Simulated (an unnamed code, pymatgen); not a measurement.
# An unknown phase: cell and symmetry from its lines

The list is the powder pattern of one crystalline phase, taken with X-rays of λ = 0.3542 Å. Its formula is CdCu2S2.

The pattern is calculated, not measured: kinematic powder X-ray diffraction, neutral independent atoms without anomalous dispersion, Lorentz-polarisation factor of an unpolarised beam without monochromator (pymatgen; no thermal factor). In this Laue class inequivalent planes fall at the same angle; a line is named by one strong member, which may differ between radiations. Listed are lines of intensity 1 or more between 2° and 16°.

```
2θ (°)   d (Å)      I
 6.279  3.2339    4.8
 6.924  2.9328  100.0
 8.807  2.3065   56.8
 9.424  2.1559    7.3
10.698  1.8998   53.8
11.272  1.8033   32.0
12.413  1.6381    5.2
12.754  1.5945   18.5
13.873  1.4664   14.8
14.019  1.4512   11.3
14.275  1.4254   12.7
15.564  1.3079   11.7
15.738  1.2936    3.5
```

Find the lattice, the cell and the symmetry.

The lines index on hexagonal axes, where 1/d² = 4(h² + hk + k²)/(3a²) + l²/c². Least squares over the listed lines gives 4/(3a²) = 0.092354 and 1/c² = 0.023905 Å⁻².

```
2θ (°)  1/d² obs  hkl  1/d² calc
 6.279   0.09563  002    0.09562
 6.924   0.11626  101    0.11626
 8.807   0.18796  102    0.18797
 9.424   0.21515  003    0.21514
10.698   0.27708  110    0.27706
11.272   0.30751  013    0.30750
12.413   0.37266  112    0.37268
12.754   0.39333  201    0.39332
13.873   0.46502  022    0.46504
14.019   0.47481  104    0.47483
14.275   0.49222  113    0.49221
15.564   0.58456  203    0.58456
15.738   0.59762  005    0.59762
```

Cell: a = 3.800 Å, c = 6.468 Å; volume 80.9 Å³.

In the true structure no condition holds for general hkl: the lattice is primitive. The space group sets no further condition on zones or rows. Absences alone leave P3, P-3, P312, P321, P3m1, P31m, P-31m, P-3m1, P6, P-6, P6/m, P622, P6mm, P-6m2, P-62m and P6/mmm; intensities must choose among them.

In the model, 1 formula unit of CdCu2S2 fills the cell, 16.2 Å³ a site, density 6.23 g/cm³.

The pattern was computed from this structure, CdCu2S2, P-3m1 (no. 164):

| site | atom | x | y | z |
| --- | --- | --- | --- | --- |
| 1a | Cd | 0 | 0 | 0 |
| 2d | Cu | 1/3 | 2/3 | 0.3949 |
| 2d | S | 1/3 | 2/3 | 0.7515 |

The structure is made up (other elements in a known structure type) and was relaxed with DFT (PBEsol) in that symmetry; it need not be stable.

Measured cost of the runs behind these results (CdCu2S2), all on 4 threads of Arm Neoverse V2, shared host:

| program | run | level | atoms | k-mesh | cutoff | wall time |
| --- | --- | --- | --- | --- | --- | --- |
| pymatgen | X-ray powder pattern | – | – | – | – | 1.2 s |
| unnamed code | cell relaxation | PBEsol, spin-polarised | 5 | 8×8×4 | 420 eV | 24 s |

[Logs are printed without paths, hosts, clocks, repeated set-up lines and the standing remarks that a program may print on its own settings, such as how far it seeks lower states.]

[A formula made up here can match a known compound.]
